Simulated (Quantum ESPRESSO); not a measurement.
# two Cr on Al sites of AlN, 3.07 Å apart: which magnetic order is lowest, part 2 of 2

Aim: find out which collinear order of two Cr on Al sites of AlN, 3.07 Å apart costs least.

Quantum ESPRESSO 7.5; PBE; plane waves with GBRV 1.5 PBE potentials, no spin-orbit coupling.

So far, absolute magnetization (μB): step 2 (run 1, typed as ferro ++) 6.39.

## 3. Run 2 (antiferro +−)

Contents of pw.in:

```
&CONTROL
  calculation = 'scf'
  prefix = 'pwscf'
  outdir = './tmp'
  pseudo_dir = './pseudo'
  disk_io = 'nowf'
/
&SYSTEM
  ibrav = 0
  celldm(1) = 8
  nat = 16
  ntyp = 4
  ecutwfc = 40
  ecutrho = 280
  nbnd = 60
  occupations = 'smearing'
  smearing = 'fd'
  degauss = 0.00367493
  nspin = 2
  starting_magnetization(1) = 0.2857
  starting_magnetization(2) = -0.2857
  starting_magnetization(3) = 0
  starting_magnetization(4) = 0
/
&ELECTRONS
  conv_thr = 3.2d-08
  electron_maxstep = 150
  mixing_beta = 0.3
/
ATOMIC_SPECIES
Cr1    51.9961 cr_pbe_v1.5.uspp.F.UPF
Cr2    51.9961 cr_pbe_v1.5.uspp.F.UPF
N      14.0070 n_pbe_v1.2.uspp.F.UPF
Al     26.9815 al_pbe_v1.uspp.F.UPF
CELL_PARAMETERS alat
   1.4702069249588    0.0000000000000    0.0000000000000
  -0.7351034624794    1.2732365191053    0.0000000000000
   0.0000000000000    0.0000000000000    1.1768269441107
ATOMIC_POSITIONS crystal
Cr1     0.1666666700    0.3333333300    0.0000000000
Cr2     0.3333333300    0.1666666700    0.5000000000
N       0.1666666700    0.3333333300    0.3820000000
N       0.3333333300    0.1666666700    0.8820000000
Al      0.1666666700    0.8333333300    0.0000000000
Al      0.3333333300    0.6666666700    0.5000000000
N       0.1666666700    0.8333333300    0.3820000000
N       0.3333333300    0.6666666700    0.8820000000
Al      0.6666666700    0.3333333300    0.0000000000
Al      0.8333333300    0.1666666700    0.5000000000
N       0.6666666700    0.3333333300    0.3820000000
N       0.8333333300    0.1666666700    0.8820000000
Al      0.6666666700    0.8333333300    0.0000000000
Al      0.8333333300    0.6666666700    0.5000000000
N       0.6666666700    0.8333333300    0.3820000000
N       0.8333333300    0.6666666700    0.8820000000
K_POINTS automatic
5 5 5 0 0 0
```

On the command line:

```bash
$ OMP_NUM_THREADS=1 mpirun -n 4 pw.x -nk 4 -in pw.in > pw.out
```

The log of the run:

```text
[banner, memory and clock lines left out]
Program PWSCF v.7.5 starts

     Message from routine setup:
     using ibrav=0 with symmetry is DISCOURAGED, use correct ibrav instead

     bravais-lattice index     =            0
     lattice parameter (alat)  =       8.0000  a.u.
     unit-cell volume          =    1127.8987 (a.u.)^3
     number of atoms/cell      =           16
     number of atomic types    =            4
     number of electrons       =        86.00
     number of Kohn-Sham states=           60
     kinetic-energy cutoff     =      40.0000  Ry
     charge density cutoff     =     280.0000  Ry
     scf convergence threshold =      3.2E-08
     mixing beta               =       0.3000
     number of iterations used =            8  plain     mixing
     Exchange-correlation= SLA  PW   PBE  PBE
                           (   1   4   3   4   0   0   0)

     celldm(1)=   8.000000  celldm(2)=   0.000000  celldm(3)=   0.000000
     celldm(4)=   0.000000  celldm(5)=   0.000000  celldm(6)=   0.000000

     crystal axes: (cart. coord. in units of alat)
               a(1) = (   1.470207   0.000000   0.000000 )
               a(2) = (  -0.735103   1.273237   0.000000 )
               a(3) = (   0.000000   0.000000   1.176827 )

     reciprocal axes: (cart. coord. in units 2 pi/alat)
               b(1) = (  0.680176  0.392700 -0.000000 )
               b(2) = (  0.000000  0.785400  0.000000 )
               b(3) = (  0.000000 -0.000000  0.849743 )

     PseudoPot. # 1 for Cr read from file:
     cr_pbe_v1.5.uspp.F.UPF
     Pseudo is Ultrasoft + core correction, Zval = 14.0

     PseudoPot. # 2 for Cr read from file:
     cr_pbe_v1.5.uspp.F.UPF
     Pseudo is Ultrasoft + core correction, Zval = 14.0

     PseudoPot. # 3 for N  read from file:
     n_pbe_v1.2.uspp.F.UPF
     Pseudo is Ultrasoft + core correction, Zval =  5.0

     PseudoPot. # 4 for Al read from file:
     al_pbe_v1.uspp.F.UPF
     Pseudo is Ultrasoft + core correction, Zval =  3.0

     atomic species   valence    mass     pseudopotential
     Cr1              14.00    51.99610     Cr( 1.00)
     Cr2              14.00    51.99610     Cr( 1.00)
     N                 5.00    14.00700     N ( 1.00)
     Al                3.00    26.98150     Al( 1.00)

     Starting magnetic structure
     atomic species   magnetization
     Cr1             0.286
     Cr2            -0.286
     N               0.000
     Al              0.000

      2 Sym. Ops. (no inversion) found ( 1 have fractional translation)

   Cartesian axes

     site n.     atom                  positions (alat units)
         1        Cr1    tau(   1) = (   0.0000000   0.4244122   0.0000000  )
         2        Cr2    tau(   2) = (   0.3675517   0.2122061   0.5884135  )
         3        N      tau(   3) = (   0.0000000   0.4244122   0.4495479  )
         4        N      tau(   4) = (   0.3675517   0.2122061   1.0379614  )
         5        Al     tau(   5) = (  -0.3675517   1.0610304   0.0000000  )
         6        Al     tau(   6) = (  -0.0000000   0.8488244   0.5884135  )
         7        N      tau(   7) = (  -0.3675517   1.0610304   0.4495479  )
         8        N      tau(   8) = (  -0.0000000   0.8488244   1.0379614  )
         9        Al     tau(   9) = (   0.7351035   0.4244122   0.0000000  )
        10        Al     tau(  10) = (   1.1026552   0.2122061   0.5884135  )
        11        N      tau(  11) = (   0.7351035   0.4244122   0.4495479  )
        12        N      tau(  12) = (   1.1026552   0.2122061   1.0379614  )
        13        Al     tau(  13) = (   0.3675517   1.0610304   0.0000000  )
        14        Al     tau(  14) = (   0.7351035   0.8488244   0.5884135  )
        15        N      tau(  15) = (   0.3675517   1.0610304   0.4495479  )
        16        N      tau(  16) = (   0.7351035   0.8488244   1.0379614  )

     number of k points=    39  Fermi-Dirac smearing, width (Ry)=  0.0037
                       cart. coord. in units 2pi/alat
        k(    1) = (   0.0000000   0.0000000   0.0000000), wk =   0.0080000
        k(    2) = (   0.0000000   0.0000000   0.1699485), wk =   0.0160000
        k(    3) = (   0.0000000   0.0000000   0.3398970), wk =   0.0160000
        k(    4) = (   0.0000000   0.1570800   0.0000000), wk =   0.0320000
        k(    5) = (   0.0000000   0.1570800   0.1699485), wk =   0.0320000
        [... 34 further k-points ...]

     Dense  grid:    89175 G-vectors     FFT dimensions: (  64,  64,  54)

     Smooth grid:    38515 G-vectors     FFT dimensions: (  48,  48,  40)

     Check: negative core charge=   -0.000002
     Generating pointlists ...
     new r_m :   0.1842 (alat units)  1.4736 (a.u.) for type    1
     new r_m :   0.1842 (alat units)  1.4736 (a.u.) for type    2
     new r_m :   0.1842 (alat units)  1.4736 (a.u.) for type    3
     new r_m :   0.1842 (alat units)  1.4736 (a.u.) for type    4

     Initial potential from superposition of free atoms

     starting charge      83.9851, renormalised to      86.0000

     negative rho (up, down):  8.525E-04 8.525E-04
     Starting wfcs are   76 randomized atomic wfcs

     Self-consistent Calculation

     iteration #  1     ecut=    40.00 Ry     beta= 0.30
     Davidson diagonalization with overlap
     ethr =  1.00E-02,  avg # of iterations =  3.4

     negative rho (up, down):  1.362E-03 1.362E-03

     total energy              =    -552.91944369 Ry
     estimated scf accuracy    <       3.88045458 Ry

     total magnetization       =     0.00 Bohr mag/cell
     absolute magnetization    =     5.70 Bohr mag/cell

     iteration #  2     ecut=    40.00 Ry     beta= 0.30
     Davidson diagonalization with overlap
     ethr =  4.51E-03,  avg # of iterations =  2.0

     negative rho (up, down):  1.910E-03 1.910E-03

     total energy              =    -553.35947622 Ry
     estimated scf accuracy    <       0.52630925 Ry

     total magnetization       =    -0.00 Bohr mag/cell
     absolute magnetization    =     5.88 Bohr mag/cell

     [... further iterations left out ...]

     iteration # 14     ecut=    40.00 Ry     beta= 0.30
     Davidson diagonalization with overlap
     ethr =  1.80E-10,  avg # of iterations =  2.0

     negative rho (up, down):  3.236E-03 3.236E-03

     total energy              =    -553.49156804 Ry
     estimated scf accuracy    <       0.00000005 Ry

     total magnetization       =    -0.00 Bohr mag/cell
     absolute magnetization    =     5.28 Bohr mag/cell

     iteration # 15     ecut=    40.00 Ry     beta= 0.30
     Davidson diagonalization with overlap
     ethr =  5.24E-11,  avg # of iterations =  2.0

     negative rho (up, down):  3.237E-03 3.236E-03

     Magnetic moment per site  (integrated on atomic sphere of radius R)
     atom   1 (R=0.184)  charge= 10.7406  magn=  1.8554
     atom   2 (R=0.184)  charge= 10.7406  magn= -1.8554
     atom   3 (R=0.184)  charge=  4.1515  magn=  0.0057
     atom   4 (R=0.184)  charge=  4.1515  magn= -0.0057
     atom   5 (R=0.184)  charge=  0.4626  magn=  0.0017
     atom   6 (R=0.184)  charge=  0.4626  magn= -0.0017
     atom   7 (R=0.184)  charge=  4.1686  magn=  0.0094
     atom   8 (R=0.184)  charge=  4.1686  magn= -0.0094
     atom   9 (R=0.184)  charge=  0.4626  magn=  0.0017
     atom  10 (R=0.184)  charge=  0.4626  magn= -0.0017
     atom  11 (R=0.184)  charge=  4.1686  magn=  0.0094
     atom  12 (R=0.184)  charge=  4.1686  magn= -0.0094
     atom  13 (R=0.184)  charge=  0.4637  magn=  0.0066
     atom  14 (R=0.184)  charge=  0.4637  magn= -0.0066
     atom  15 (R=0.184)  charge=  4.1803  magn=  0.0000
     atom  16 (R=0.184)  charge=  4.1803  magn= -0.0000

     End of self-consistent calculation

     [... lines left out ...]
     the Fermi energy is    11.1381 ev

!    total energy              =    -553.49156812 Ry
     estimated scf accuracy    <          8.9E-09 Ry
     smearing contrib. (-TS)   =      -0.00334330 Ry
     internal energy E=F+TS    =    -553.48822482 Ry

     The total energy is F=E-TS. E is the sum of the following terms:
     one-electron contribution =    -285.54923719 Ry
     hartree contribution      =     190.00252343 Ry
     xc contribution           =    -115.39414093 Ry
     ewald contribution        =    -342.54737013 Ry

     total magnetization       =    -0.00 Bohr mag/cell
     absolute magnetization    =     5.28 Bohr mag/cell

     convergence has been achieved in  15 iterations
```

Elapsed: 2.2 min, on 4 MPI ranks of Intel Xeon Platinum 8488C (Sapphire Rapids), shared host; peak memory 1.2 GiB.

Spin moment in the atom's sphere by atom:

| atom | spin moment in the atom's sphere (μB) |
| --- | --- |
| Cr1 | 1.86 |
| Cr2 | -1.86 |
| N3 | 0.01 |
| N4 | -0.01 |
| Al5 | 0.00 |
| Al6 | 0.00 |
| N7 | 0.01 |
| N8 | -0.01 |
| Al9 | 0.00 |
| Al10 | 0.00 |
| N11 | 0.01 |
| N12 | -0.01 |
| Al13 | 0.01 |
| Al14 | -0.01 |
| N15 | 0.00 |
| N16 | 0.00 |

Read from the output:

```
smearing term TS       : 0.04549 eV
magnetization          : 0 μB
absolute magnetization : 5.279 μB
final state            : antiferromagnetic
```

Spin density in the ac plane at fractional y = 0.167, with atoms of Cr and N and Al within 0.2 Å of it.

Ten even steps from '0' (-2.4 e/Å³) to '9' (0.2 e/Å³), each cell a mean:
```
99999999999999999
99999999999999999
99999999999999999
99999999999999999
99998888999999999
99986226899999999
99985006899999999
99987657999999999
99998888999999999
99999999999999999
99999999999999999
99999999999999999
99999999999999999
```
Columns run along a (6.2 Å), rows up along c (5.0 Å). Atoms in or near the plane, at fractional coordinates: Cr at (0.33, 0.50), N at (0.33, 0.88), Al at (0.83, 0.50), N at (0.83, 0.88).

Valence density in the ac plane at fractional y = 0.167, with atoms of Cr and N and Al within 0.2 Å of it. It is the smooth field of the valence electrons, not physical close to the nuclei.

Ten steps, logarithmic in the rise over the least value, from '_' (0 e/Å³) to '@' (12 e/Å³), each cell a mean:
```
--------++****++--....::==**##**==
::..::--**####++--....::++**##**==
..__..::++****==::____..--++**++--
______..--====--..____..::--==--::
______::==****==..______....::....
......--##@@@@##::......____::__..
::::::==%%@@@@##--::::::....--__..
::------**%%%%++------::::______::
::::::::::==--::::::::::..______..
........________........__________
......______________..____________
..........::::....______....::....
::----::--====--::..__..--======--
```
Columns run along a (6.2 Å), rows up along c (5.0 Å). Atoms in or near the plane, at fractional coordinates: Cr at (0.33, 0.50), N at (0.33, 0.88), Al at (0.83, 0.50), N at (0.83, 0.88).

## 4. Energies of the orders

An order is kept where moments of 0.15 μB or more survive with the typed signs; meshes match where a doubled cell samples the same k points as the first cell.

Orders:

| start | final state | typed order kept | energy over the lowest (meV a seeded atom) | largest site moment (μB) | net moment (μB a cell of the first run) | mesh matched | CPU time (s) |
| --- | --- | --- | --- | --- | --- | --- | --- |
| ferro ++ | ferromagnetic | yes | 0 | 2.133 | 5.997 | yes | 320.2 |
| antiferro +- | antiferromagnetic | yes | 64.98 | 1.855 | 0 | yes | 517.7 |

## 5. Summary of results

```yaml
lowest_state_found: ferromagnetic (from ferro ++)
largest_site_moment: 2.13 μB
next_state_with_moments: antiferromagnetic, 65.0 meV a seeded atom higher
```

**Reading.** This is the lowest of 2 collinear or spinless starts, no proof of the ground state. No Hubbard term acts here. In such compounds local and semilocal functionals without one often delocalise the d electrons, and can shrink or lose moments and miss the size, sign and order of the couplings. The cell was built by rule and the atoms were not relaxed, which can move these energies.

[Logs and program files are shortened in this print: banners, set-up blocks, solver, clock and traceback lines can be left out without a mark of their own.]

[Logs are printed without paths, hosts, clocks, repeated set-up lines and the standing remarks that a program may print on its own settings, such as how far it seeks lower states.]

[Hosts, paths, dates, database ids (printed as entryN), source tags and the programs' standing remarks are cut or masked in the printed files.]

[Where a cell is said to come from a database of computed structures, the database is the Materials Project.]
